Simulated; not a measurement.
**Simulated STM of Pb(321)**

Aim: Tersoff-Hamann images and vacuum spectra of Pb(321).

Program: an electronic-structure code. Level of theory: plane-wave DFT, PBE, built-in PAW, in the first sound run; inputs show where later runs differ. Results are calculated unless marked as measured.

## (1) Starting point

The cell holds 14 atoms: 14 Pb. Its edges and angles: a = 6.062 Å, b = 7.827 Å, c = 25.599 Å, α = 90.0°, β = 90.0°, γ = 105.0°. Vacuum lies along c.

## (2) Relaxing the slab

The structure is relaxed first, because levels and dipoles at a surface follow the positions of the outer atoms.

input.yaml reads:

```yaml
crystal:
  lattice:
    - [6.06248711, 0.0, 0.0]
    - [-2.02082904, 7.5612499, 0.0]
    - [0.0, 0.0, 25.5991304585]
  atoms:
    - { symbol: Pb, position: [0.28571429, 0.35714286, 0.3320425283] }
    - { symbol: Pb, position: [0.71428571, 0.14285714, 0.3578821393] }
    - { symbol: Pb, position: [0.14285714, 0.92857143, 0.3837217504] }
    - { symbol: Pb, position: [0.57142857, 0.71428571, 0.4095613614] }
    - { symbol: Pb, position: [0.0, 0.5, 0.4354009724] }
    - { symbol: Pb, position: [0.42857143, 0.28571429, 0.4612405835] }
    - { symbol: Pb, position: [0.85714286, 0.07142857, 0.4870801945] }
    - { symbol: Pb, position: [0.28571429, 0.85714286, 0.5129198055] }
    - { symbol: Pb, position: [0.71428571, 0.64285714, 0.5387594165] }
    - { symbol: Pb, position: [0.14285714, 0.42857143, 0.5645990276] }
    - { symbol: Pb, position: [0.57142857, 0.21428571, 0.5904386386] }
    - { symbol: Pb, position: [0.0, 0.0, 0.6162782496] }
    - { symbol: Pb, position: [0.42857143, 0.78571429, 0.6421178607] }
    - { symbol: Pb, position: [0.85714286, 0.57142857, 0.6679574717] }
kpoints:
  mp_grid: { grid: [5, 4, 1] }
hamiltonian:
  xc: pbe
scf:
  occupations: { method: fermi_dirac, width: 0.1 }
  convergence: { dr2_threshold: 1.0e-08 }
efield:
  axis: 3
  dipole_correction: true
  ramp_position: 0.97
  ramp_width: 0.06
relax:
  f_tol: 0.015
  max_steps: 90
  constraints: [{ sites: [0, 1, 2, 3] }]
output:
  write_potential: true
  write_density: true
  volumetric_format: npy
```

On the command line:

```bash
dft run input.yaml --threads 4 --pin off --max-ram 6144MiB --backend cpu --events-out ev --progress --plain --runs-dir out
```

Numbers of over 12 decimals in the logs are rounded to 6 here.

Output:

```text
Engine: dft, aarch64-unknown-linux-gnu
Pseudopotentials: kind: paw
Pseudopotential: Pb, paw, valence charge 14, recommended cutoff 420 eV (normal), Pb.paw
Functional definition: PBE
  parameter kappa = 0.804
  parameter beta = 0.066725
  exchange = pbe_x(kappa = kappa, mu = beta*pi^2/3)
  correlation = pbe_c(beta = beta)
Crystal: 14 atoms, lattice volume = 1173.464 Å³
Basis set: ecut = 420 eV, 22917 PW (Γ), exchange–correlation on 90×108×360 points (8 copies of the dense FFT grid, shifted against one another)
Bands: 118, of which v1, the nominal top of the filled ones, is band 98 counted from 1 (97 counted from 0)
Symmetry: 1 space group operations
k-points: 11 of 20 (time reversal used)
Non-local potential: Pb, projectors of the file, l = 0: 2, l = 1: 2, l = 2: 2, l = 3: 2
PAW form: soft (Blöchl's): semilocal exchange-correlation on the pseudo side does not see the compensation charge
PAW one-centre angular grid: Pb, 590 points (default); XC on 64 Gauss nodes
Initial density: superposition of atomic densities (neutral atoms: chi_scale 0, normalization atom), corrected by the library's trained network
Initial wavefunctions: pseudopotential atomic-orbital guess
Functional: x = pbe(κ = 0.804, μ = 0.219515), c = pbe(β = 0.066725)
SCF iter   1: F=—  HF=-166687.858707 eV  |F-HF|=—  |Δ(HF+E_count)|=         —  Δρ=8.82e-4  dr2=2.41e-2  ethr=1.77e-3  p=0.000 e·Å  D=8.54e-11 V/Å  ΔV_dip=-0.00 eV  dr2_dipole=6.09e-9  V_vac-E_F(+/−)=3.61/3.61 eV  ⟨swp⟩=7.8  Hψ=5275  notcnv=0  defer=2
efield: sawtooth ramp at fractional position 0.9700 (set: `efield.ramp_position`, or a place that a band, a saddle search or an elastic batch's reference lends), width 0.0600; the density the first Hamiltonian is built on has a dipole p = 0.000 e·Å; the dipole correction subtracts the counter field D = 8.54e-11 V/Å, which shifts the + side's vacuum level by -0.00 eV against the − side's; the planar-averaged density in the ramp window peaks in size at 8.0e-6 e/Å³
preconditioner: auto → LDOS  [metal: Δε(μ)=0.005 eV  Ē_g=15.534 eV  σ=0.100 eV  W_gap=0.01  n_scr=156 (ndim 8)  ℏωp=15.2 eV  f_vac=0.570  D(μ)=7.90/eV (n_scr^D=24)  β→1.0]
SCF iter   2: F=—  HF=-166687.863088 eV  |F-HF|=—  |Δ(HF+E_count)|=   4.38e-3  Δρ=4.10e-4  dr2=2.79e-3  ethr=1.23e-5  p=-0.000 e·Å  D=-5.44e-6 V/Å  ΔV_dip=0.00 eV  dr2_dipole=3.38e-8  V_vac-E_F(+/−)=3.66/3.66 eV  ⟨swp⟩=2.9  Hψ=2838  notcnv=0  defer=7
SCF iter   3: F=—  HF=-166687.863396 eV  |F-HF|=—  |Δ(HF+E_count)|=   3.09e-4  Δρ=2.51e-4  dr2=1.14e-3  ethr=1.42e-6  p=0.000 e·Å  D=1.32e-6 V/Å  ΔV_dip=-0.00 eV  dr2_dipole=2.60e-9  V_vac-E_F(+/−)=3.67/3.67 eV  ⟨swp⟩=2.0  Hψ=2392  notcnv=0  defer=7
SCF iter   4: F=—  HF=-166687.863136 eV  |F-HF|=—  |Δ(HF+E_count)|=   2.60e-4  Δρ=7.84e-5  dr2=1.18e-4  ethr=5.80e-7  p=0.000 e·Å  D=8.25e-7 V/Å  ΔV_dip=-0.00 eV  dr2_dipole=9.29e-10  V_vac-E_F(+/−)=3.67/3.67 eV  ⟨swp⟩=2.0  Hψ=2345  notcnv=0  defer=7
SCF iter   5: F=—  HF=-166687.863108 eV  |F-HF|=—  |Δ(HF+E_count)|=   2.83e-5  Δρ=2.57e-5  dr2=1.58e-5  ethr=6.01e-8  p=0.000 e·Å  D=3.01e-7 V/Å  ΔV_dip=-0.00 eV  dr2_dipole=1.30e-10  V_vac-E_F(+/−)=3.67/3.67 eV  ⟨swp⟩=2.8  Hψ=2525  notcnv=0  defer=7
SCF iter   6: F=—  HF=-166687.863140 eV  |F-HF|=—  |Δ(HF+E_count)|=   3.24e-5  Δρ=5.02e-6  dr2=5.61e-7  ethr=8.05e-9  p=0.000 e·Å  D=2.64e-8 V/Å  ΔV_dip=-0.00 eV  dr2_dipole=1.05e-11  V_vac-E_F(+/−)=3.67/3.67 eV  ⟨swp⟩=2.0  Hψ=2387  notcnv=0  defer=7
SCF iter   7: F=—  HF=-166687.863140 eV  |F-HF|=—  |Δ(HF+E_count)|=   6.95e-8  Δρ=1.51e-6  dr2=4.82e-8  ethr=2.86e-10  p=0.000 e·Å  D=2.92e-9 V/Å  ΔV_dip=-0.00 eV  dr2_dipole=8.73e-13  V_vac-E_F(+/−)=3.67/3.67 eV  ⟨swp⟩=2.0  Hψ=2402  notcnv=0  defer=7
SCF iter   8: F=-166687.863140 eV  HF=-166687.863140 eV  |F-HF|=6.37e-9  |Δ(HF+E_count)|=   1.51e-8  Δρ=4.15e-7  dr2=2.50e-9  ethr=5.10e-12  p=-0.000 e·Å  D=-6.32e-9 V/Å  ΔV_dip=0.00 eV  dr2_dipole=2.01e-14  V_vac-E_F(+/−)=3.67/3.67 eV  ⟨swp⟩=10.9  Hψ=9643  notcnv=0
SCF 1 converged in 8 iterations: F = -166687.863140 eV  dr2 = 2.50e-9
  greatest PAW one-centre occupation: 0.979 electrons in one spin orbital (limit 2), on the Pb atom at site 13 (counted from 0), in its partial waves of l = 2
relax step   1: F+E_penalty+E_count = -166687.86314041 eV  Δ(F+E_penalty+E_count) = +0.000e0 eV  max|allowed force component| = 4.348e-1 eV/Å  Δτ_max = 0.0000 Å  (8 SCF iters, accepted)
Initial density: handed on by an earlier stage of this run
Initial wavefunctions: those handed on with the density
iter 1 solved again at ethr=1.21e-5 eV; its pass at ethr=3.10e-3 eV (dr2=2.37e-2 eV) is discarded
SCF iter   1: F=—  HF=-166687.957291 eV  |F-HF|=—  |Δ(HF+E_count)|=         —  Δρ=7.50e-4  dr2=2.36e-2  ethr=1.21e-5  p=-0.000 e·Å  D=-4.44e-9 V/Å  ΔV_dip=0.00 eV  dr2_dipole=2.35e-3  V_vac-E_F(+/−)=3.69/3.69 eV  ⟨swp⟩=2.0  Hψ=4479  notcnv=0  defer=12
efield: sawtooth ramp at fractional position 0.9700 (set: `efield.ramp_position`, or a place that a band, a saddle search or an elastic batch's reference lends), width 0.0600; the density the first Hamiltonian is built on has a dipole p = -0.000 e·Å; the dipole correction subtracts the counter field D = -4.44e-9 V/Å, which shifts the + side's vacuum level by +0.00 eV against the − side's; the planar-averaged density in the ramp window peaks in size at 2.4e-7 e/Å³
preconditioner: auto → LDOS  [metal: Δε(μ)=0.032 eV  Ē_g=15.551 eV  σ=0.100 eV  W_gap=0.08  n_scr=156 (ndim 8)  ℏωp=15.2 eV  f_vac=0.573  D(μ)=7.85/eV (n_scr^D=20)  β→1.0]
SCF iter   2: F=—  HF=-166687.954617 eV  |F-HF|=—  |Δ(HF+E_count)|=   2.67e-3  Δρ=2.70e-4  dr2=1.86e-3  ethr=1.21e-5  p=-0.009 e·Å  D=-1.36e-3 V/Å  ΔV_dip=0.03 eV  dr2_dipole=3.41e-4  V_vac-E_F(+/−)=3.73/3.69 eV  ⟨swp⟩=2.7  Hψ=2249  notcnv=0  defer=12
SCF iter   3: F=—  HF=-166687.954516 eV  |F-HF|=—  |Δ(HF+E_count)|=   1.01e-4  Δρ=1.32e-4  dr2=2.75e-4  ethr=9.51e-7  p=-0.008 e·Å  D=-1.17e-3 V/Å  ΔV_dip=0.03 eV  dr2_dipole=3.09e-9  V_vac-E_F(+/−)=3.72/3.69 eV  ⟨swp⟩=2.0  Hψ=2372  notcnv=0  defer=12
SCF iter   4: F=—  HF=-166687.954434 eV  |F-HF|=—  |Δ(HF+E_count)|=   8.20e-5  Δρ=2.54e-5  dr2=1.27e-5  ethr=1.40e-7  p=-0.007 e·Å  D=-1.14e-3 V/Å  ΔV_dip=0.03 eV  dr2_dipole=1.02e-6  V_vac-E_F(+/−)=3.72/3.69 eV  ⟨swp⟩=2.0  Hψ=2375  notcnv=0  defer=12
SCF iter   5: F=—  HF=-166687.954485 eV  |F-HF|=—  |Δ(HF+E_count)|=   5.06e-5  Δρ=1.01e-5  dr2=1.83e-6  ethr=6.50e-9  p=-0.007 e·Å  D=-1.13e-3 V/Å  ΔV_dip=0.03 eV  dr2_dipole=1.00e-7  V_vac-E_F(+/−)=3.72/3.69 eV  ⟨swp⟩=2.1  Hψ=2319  notcnv=0  defer=12
[...]
SCF iter   5: F=—  HF=-166687.965613 eV  |F-HF|=—  |Δ(HF+E_count)|=   4.59e-5  Δρ=5.39e-6  dr2=5.28e-7  ethr=2.37e-9  p=-0.008 e·Å  D=-1.30e-3 V/Å  ΔV_dip=0.03 eV  dr2_dipole=3.61e-8  V_vac-E_F(+/−)=3.74/3.71 eV  ⟨swp⟩=3.0  Hψ=2696  notcnv=0  defer=14
SCF iter   6: F=—  HF=-166687.965613 eV  |F-HF|=—  |Δ(HF+E_count)|=   2.14e-7  Δρ=2.52e-6  dr2=1.47e-7  ethr=2.69e-10  p=-0.008 e·Å  D=-1.29e-3 V/Å  ΔV_dip=0.03 eV  dr2_dipole=8.84e-9  V_vac-E_F(+/−)=3.74/3.71 eV  ⟨swp⟩=2.0  Hψ=2372  notcnv=0  defer=14
SCF iter   7: F=-166687.965613 eV  HF=-166687.965613 eV  |F-HF|=7.95e-9  |Δ(HF+E_count)|=   7.39e-9  Δρ=3.77e-7  dr2=2.28e-9  ethr=5.10e-12  p=-0.008 e·Å  D=-1.29e-3 V/Å  ΔV_dip=0.03 eV  dr2_dipole=2.54e-12  V_vac-E_F(+/−)=3.74/3.71 eV  ⟨swp⟩=8.5  Hψ=10017  notcnv=0
SCF 3 converged in 7 iterations: F = -166687.965613 eV  dr2 = 2.28e-9
relax step   3: F+E_penalty+E_count = -166687.96561295 eV  Δ(F+E_penalty+E_count) = -1.113e-2 eV  max|allowed force component| = 3.388e-2 eV/Å  Δτ_max = 0.0569 Å  (7 SCF iters, accepted)
[...]
relax step   4: F+E_penalty+E_count = -166687.96646035 eV  Δ(F+E_penalty+E_count) = -8.474e-4 eV  max|allowed force component| = 7.345e-3 eV/Å  Δτ_max = 0.0188 Å  (6 SCF iters, accepted)
SCF iter   1: F=—  HF=-166687.966561 eV  |F-HF|=—  |Δ(HF+E_count)|=         —  Δρ=6.70e-5  dr2=5.98e-5  ethr=5.39e-7  p=-0.007 e·Å  D=-1.14e-3 V/Å  ΔV_dip=0.03 eV  dr2_dipole=9.49e-9  V_vac-E_F(+/−)=3.74/3.71 eV  ⟨swp⟩=4.1  Hψ=3144  notcnv=0  defer=14
efield: sawtooth ramp at fractional position 0.9700 (set: `efield.ramp_position`, or a place that a band, a saddle search or an elastic batch's reference lends), width 0.0600; the density the first Hamiltonian is built on has a dipole p = -0.007 e·Å; the dipole correction subtracts the counter field D = -1.14e-3 V/Å, which shifts the + side's vacuum level by +0.03 eV against the − side's; the planar-averaged density in the ramp window peaks in size at 3.0e-7 e/Å³
preconditioner: auto → LDOS  [metal: Δε(μ)=0.022 eV  Ē_g=15.553 eV  σ=0.100 eV  W_gap=0.06  n_scr=156 (ndim 8)  ℏωp=15.2 eV  f_vac=0.574  D(μ)=7.77/eV (n_scr^D=20)  β→1.0]
SCF iter   2: F=—  HF=-166687.966556 eV  |F-HF|=—  |Δ(HF+E_count)|=   5.59e-6  Δρ=3.42e-5  dr2=1.73e-5  ethr=3.05e-8  p=-0.007 e·Å  D=-1.14e-3 V/Å  ΔV_dip=0.03 eV  dr2_dipole=1.14e-7  V_vac-E_F(+/−)=3.74/3.71 eV  ⟨swp⟩=2.1  Hψ=2584  notcnv=0  defer=14
SCF iter   3: F=—  HF=-166687.966555 eV  |F-HF|=—  |Δ(HF+E_count)|=   7.42e-7  Δρ=1.15e-5  dr2=2.05e-6  ethr=8.82e-9  p=-0.007 e·Å  D=-1.14e-3 V/Å  ΔV_dip=0.03 eV  dr2_dipole=4.56e-8  V_vac-E_F(+/−)=3.74/3.71 eV  ⟨swp⟩=2.0  Hψ=2376  notcnv=0  defer=14
SCF iter   4: F=—  HF=-166687.966585 eV  |F-HF|=—  |Δ(HF+E_count)|=   3.06e-5  Δρ=2.47e-6  dr2=9.19e-8  ethr=1.04e-9  p=-0.007 e·Å  D=-1.14e-3 V/Å  ΔV_dip=0.03 eV  dr2_dipole=3.35e-11  V_vac-E_F(+/−)=3.74/3.71 eV  ⟨swp⟩=2.0  Hψ=2404  notcnv=0  defer=14
SCF iter   5: F=—  HF=-166687.966585 eV  |F-HF|=—  |Δ(HF+E_count)|=   5.70e-8  Δρ=7.30e-7  dr2=1.01e-8  ethr=4.69e-11  p=-0.007 e·Å  D=-1.14e-3 V/Å  ΔV_dip=0.03 eV  dr2_dipole=7.37e-13  V_vac-E_F(+/−)=3.74/3.71 eV  ⟨swp⟩=2.0  Hψ=2372  notcnv=0  defer=14
SCF iter   6: F=-166687.966585 eV  HF=-166687.966585 eV  |F-HF|=9.02e-10  |Δ(HF+E_count)|=   5.44e-9  Δρ=1.72e-7  dr2=5.70e-10  ethr=5.10e-12  p=-0.007 e·Å  D=-1.14e-3 V/Å  ΔV_dip=0.03 eV  dr2_dipole=3.36e-11  V_vac-E_F(+/−)=3.74/3.71 eV  ⟨swp⟩=9.5  Hψ=8607  notcnv=0
SCF 5 converged in 6 iterations: F = -166687.966585 eV  dr2 = 5.70e-10
relax step   5: F+E_penalty+E_count = -166687.96658548 eV  Δ(F+E_penalty+E_count) = -1.251e-4 eV  max|allowed force component| = 2.044e-3 eV/Å  Δτ_max = 0.0104 Å  (6 SCF iters, accepted)
NSCF: frozen V_eff on 11 k-points
the band table was solved once a step of the walk had ended and its energy, with any forces and stress, was formed, with the checks that follow a solve (6292 applications of the Hamiltonian). They found nothing against the state; the energy, forces and stress were not computed again (output.eigenvalues in the input reference)
SCF converged after 6 iterations
Free energy (F): -166687.966585 eV
Harris-Foulkes:  -166687.966585 eV  (|F-HF|=9.02e-10)
Internal energy: -166687.712612 eV  (E = F + TS)
E sigma→0 (E₀):  -166687.839599 eV
Entropy (-TS):   -0.253973 eV (-18.141 meV/atom)
Fermi energy:    1.589224 eV
Dipole field:    D = -0.001139 V/Å  (p = -0.007385 e·Å, saw-weighted, corrected)
Work function:   Φ+ = 3.7377 eV   Φ− = 3.7085 eV
Levels:          The Fermi level and band energies are counted from a zero that moves with the ramp; work functions are not
--- Per-component energies (eV) ---
  E_band       = -2337.893032
  E_kinetic    = 4036.616980
  E_local      = -145983.947953  (includes V_loc(G=0)·N_el)
  E_nonlocal   = 4893.277965
  E_hartree    = 70624.667822
  E_xc         = -3084.431741
  E_vxc        = -1845.975441  (∫ρ·V_xc dr)
  E_paw        = -145678.255708  (= ΣΔE_a)
  E_vpaw       = -4687.197568  (= ΣTr[D̂ρ^β])
  E_aug_tail   = 0.000682  (compensation charges beyond the density's cutoff)
  E_efield     = 0.000004  (sawtooth field / dipole correction)
  E_vefield    = -0.003160  (∫n·V_field dr)
  E_ewald      = 48504.359336
  E_smearing   = -0.253973  (= −TS)
  E_closure    = -0.000000  (closes the sum)
  Σ components = -166687.966585   (vs F -166687.966585, Δ=0.00e0)
--- Forces (eV/Å), atoms counted from 1 ---
  atom   1  Pb     0.02316576    -0.20815269     0.30141349
  atom   2  Pb    -0.01863632     0.01922963    -0.04569706
  atom   3  Pb     0.03242181     0.15688774    -0.08180345
  atom   4  Pb    -0.03645223     0.03320113    -0.17410015
  atom   5  Pb    -0.00057706     0.00040702     0.00136040
  atom   6  Pb    -0.00117202    -0.00059680     0.00058035
  atom   7  Pb    -0.00112487    -0.00048537    -0.00101929
  atom   8  Pb    -0.00005000     0.00053569    -0.00024391
  atom   9  Pb     0.00059551     0.00038111     0.00090505
  atom  10  Pb    -0.00028012    -0.00031588    -0.00138930
  atom  11  Pb     0.00095710    -0.00096573     0.00020972
  atom  12  Pb     0.00030939    -0.00101337     0.00048832
  atom  13  Pb     0.00204429     0.00011933    -0.00011643
  atom  14  Pb    -0.00120124     0.00076634    -0.00059134
  max |Σ_I F_I| component: 3.60e-6 eV/Å
--- Band table (eV; the first three rows and the last of 11) ---
  k-point 0: bands = [... 94 lower, 0.6606, 0.8673, 0.9298, 1.4560, 1.6709, 1.8600, 2.2188, 2.5529, ... 16 higher]
  k-point 1: bands = [... 94 lower, 0.4974, 0.8052, 0.9524, 1.2926, 1.4289, 1.7337, 1.9525, 2.2659, ... 16 higher]
  k-point 2: bands = [... 94 lower, 0.5658, 0.7093, 0.8650, 0.9144, 1.1629, 1.5000, 1.8010, 1.9223, ... 16 higher]
  k-point 10: bands = [... 94 lower, 0.9615, 1.0053, 1.3344, 1.5952, 1.9046, 2.0149, 2.3280, 2.6956, ... 16 higher]
--- Relaxed structure (5 steps of the walk, 5 accepted, 0 SCFs on fresh bases) ---
  F+E_penalty+E_count = -166687.96658548 eV   max|allowed force component| = 2.044e-3 eV/Å
  atoms:
    - { symbol: Pb, position: [0.28571429, 0.357143, 0.3320425283] }
    - { symbol: Pb, position: [0.71428571, 0.14285714, 0.3578821393] }
    - { symbol: Pb, position: [0.14285714, 0.928571, 0.383722] }
    - { symbol: Pb, position: [0.57142857, 0.714286, 0.4095613614] }
    - { symbol: Pb, position: [0.00139758, 0.493058, 0.430366] }
    - { symbol: Pb, position: [0.428577, 0.277300, 0.458126] }
    - { symbol: Pb, position: [0.853976, 0.066977, 0.487990] }
    - { symbol: Pb, position: [0.278456, 0.847372, 0.513152] }
    - { symbol: Pb, position: [0.705990, 0.633136, 0.538844] }
    - { symbol: Pb, position: [0.136361, 0.416738, 0.566112] }
    - { symbol: Pb, position: [0.565243, 0.196778, 0.593557] }
    - { symbol: Pb, position: [-0.00885972, -0.018251, 0.617500] }
    - { symbol: Pb, position: [0.428126, 0.767981, 0.641667] }
    - { symbol: Pb, position: [0.859637, 0.570101, 0.661714] }
```

It took 7.4 min on 4 threads of Arm Neoverse N1, shared host; peak memory 3.1 GiB; 29 min of CPU time.

The steps of the relaxation:

| step | energy less that of the first step (eV) | largest force component (eV/Å) |
| --- | --- | --- |
| 1 | 0.0000 | 0.4348 |
| 2 | -0.0913 | 0.1068 |
| 3 | -0.1025 | 0.0339 |
| 4 | -0.1033 | 0.0073 |
| 5 | -0.1034 | 0.0020 |

The atoms that moved most (Å):

| atom | dx | dy | dz | length |
| --- | --- | --- | --- | --- |
| Pb14 | 0.018 | -0.010 | -0.160 | 0.161 |
| Pb11 | -0.002 | -0.132 | 0.080 | 0.155 |
| Pb12 | -0.017 | -0.138 | 0.031 | 0.142 |
| Pb5 | 0.023 | -0.052 | -0.129 | 0.141 |
| Pb13 | 0.033 | -0.134 | -0.012 | 0.139 |
| Pb6 | 0.017 | -0.064 | -0.080 | 0.103 |
| Pb10 | -0.015 | -0.089 | 0.039 | 0.099 |
| Pb9 | -0.031 | -0.074 | 0.002 | 0.080 |

Final coordinates:

```cif
data_structure
_symmetry_space_group_name_H-M 'P 1'
_symmetry_Int_Tables_number 1
_cell_length_a 6.0625
_cell_length_b 7.8266
_cell_length_c 25.5991
_cell_angle_alpha 90.000
_cell_angle_beta 90.000
_cell_angle_gamma 104.963
_cell_volume 1173.46
loop_
_atom_site_label
_atom_site_type_symbol
_atom_site_fract_x
_atom_site_fract_y
_atom_site_fract_z
_atom_site_occupancy
Pb1 Pb 0.28571 0.35714 0.33204 1
Pb2 Pb 0.71429 0.14286 0.35788 1
Pb3 Pb 0.14286 0.92857 0.38372 1
Pb4 Pb 0.57143 0.71429 0.40956 1
Pb5 Pb 0.00140 0.49306 0.43037 1
Pb6 Pb 0.42858 0.27730 0.45813 1
Pb7 Pb 0.85398 0.06698 0.48799 1
Pb8 Pb 0.27846 0.84737 0.51315 1
Pb9 Pb 0.70599 0.63314 0.53884 1
Pb10 Pb 0.13636 0.41674 0.56611 1
Pb11 Pb 0.56524 0.19678 0.59356 1
Pb12 Pb 0.99114 0.98175 0.61750 1
Pb13 Pb 0.42813 0.76798 0.64167 1
Pb14 Pb 0.85964 0.57010 0.66171 1
```

This step gave:

```yaml
energy_at_zero_smearing: -166687.8396 eV
work_function_upper_face: 3.738 eV
work_function_lower_face: 3.709 eV
dipole_along_the_normal: -0.007385 e·Å
step_between_the_vacuum_levels: 0.02915 eV
```

The relaxation took 5 steps and lowered the energy by 0.10 eV; the largest force on the free atoms ends at 0.0020 eV/Å.

The work function of the upper face is 3.74 eV.

[end of part 1 of 3]

[Logs are printed without paths, hosts, clocks, repeated set-up lines and the standing remarks that a program may print on its own settings, such as how far it seeks lower states.]

[Hosts, paths, dates, database ids (printed as entryN), source tags and the programs' standing remarks are cut or masked in the printed files.]
